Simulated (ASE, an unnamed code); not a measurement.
## 1/2<111> screw dislocation dipole in Li (150 atoms): a reference run and its variants

The cell holds 150 atoms: 150 Li. Its edges and angles: a = 42.989 Å, b = 24.866 Å, c = 3.040 Å, α = 93.5°, β = 90.0°, γ = 90.0°. It derives from Li (bcc). Bcc Li (a = 3.51 Å), x, y, z along [11-2], [-110], [111], 5 x 5 x 1 period; two opposite 1/2<111> screw dislocations along z, half a cell apart on one glide plane, laid by the isotropic elastic field summed over images, cell tilted by half the Burgers vector; not relaxed, displaced by a Gaussian of 0.02 Å.

Geometry: as built.

Reference run: Kohn-Sham DFT, PBE, PAW (set soft_2), plane waves (unnamed code), cutoff 420 eV, k-mesh 1×1×7, cold smearing of 0.15 eV.

| Item | Value |
| --- | --- |
| r.m.s. force component | 0.02613 eV/Å |
| pressure | -0.8183 GPa |
| spacing of highest filled and lowest empty level | 0.0088 eV |
| SCF cycles | 7 |
| time | 6.6 min on 4 threads of Arm Neoverse V2, shared host |

**Question.** The same geometry is run again with each of these changes. How far do the results move, and how long does each run take?
- support functions medium
- cutoff 350 eV
- cutoff 250 eV
- support functions low
- Γ point alone
- dispersion D3(BJ)+ATM

Differences are against the plane-wave reference (Kohn-Sham DFT, PBE, PAW (set soft_2), plane waves), whose r.m.s. force component is 0.0261 eV/Å. Energies are set beside the reference only for runs with its functional, potentials and electron count. The program adds a Pulay correction for the finite basis to its stress, so pressure follows the cutoff otherwise than in a code without one. Times are for 4 threads of Arm Neoverse V2, shared host. The reference's time includes the DOS, ELF and grids, which some other runs skip.

```csv
run,"Δ force, r.m.s. (meV/Å)",Δ energy (meV/atom),Δ pressure (GPa),cycles,time,host memory (GiB)
reference,-,-,-,7,6.6 min,7.0
support functions medium,1.42,-0.0963,-0.0015,9,2.1 min,3.3
cutoff 350 eV,0.01,0.161,-3.0e-4,7,5.2 min,5.7
cutoff 250 eV,0.584,35.7,-0.003,7,3.3 min,5.5
support functions low,1.42,-0.0963,-0.0015,9,2.2 min,3.3
Γ point alone,6.18,-864,-2.79,18,57 s,3.3
dispersion D3(BJ)+ATM,0.371,-,-1.06,7,6.2 min,7.0
```

The change to dispersion D3(BJ)+ATM moves the forces by 0.37 meV/Å r.m.s. Among numerical settings the force difference runs from 0.01 meV/Å (cutoff 350 eV) to 6.2 meV/Å (Γ point alone). Differences between support functions and plane waves include what basis error the plane-wave run still has. The cell is under 6 Å thick along one periodic direction, so every atom has periodic images of itself close by, which move with it and show among its neighbours and in g(r).

[Logs are printed without paths, hosts, clocks, repeated set-up lines and the standing remarks that a program may print on its own settings, such as how far it seeks lower states.]

[Hosts, paths, dates, database ids (printed as entryN), source tags and the programs' standing remarks are cut or masked in the printed files.]
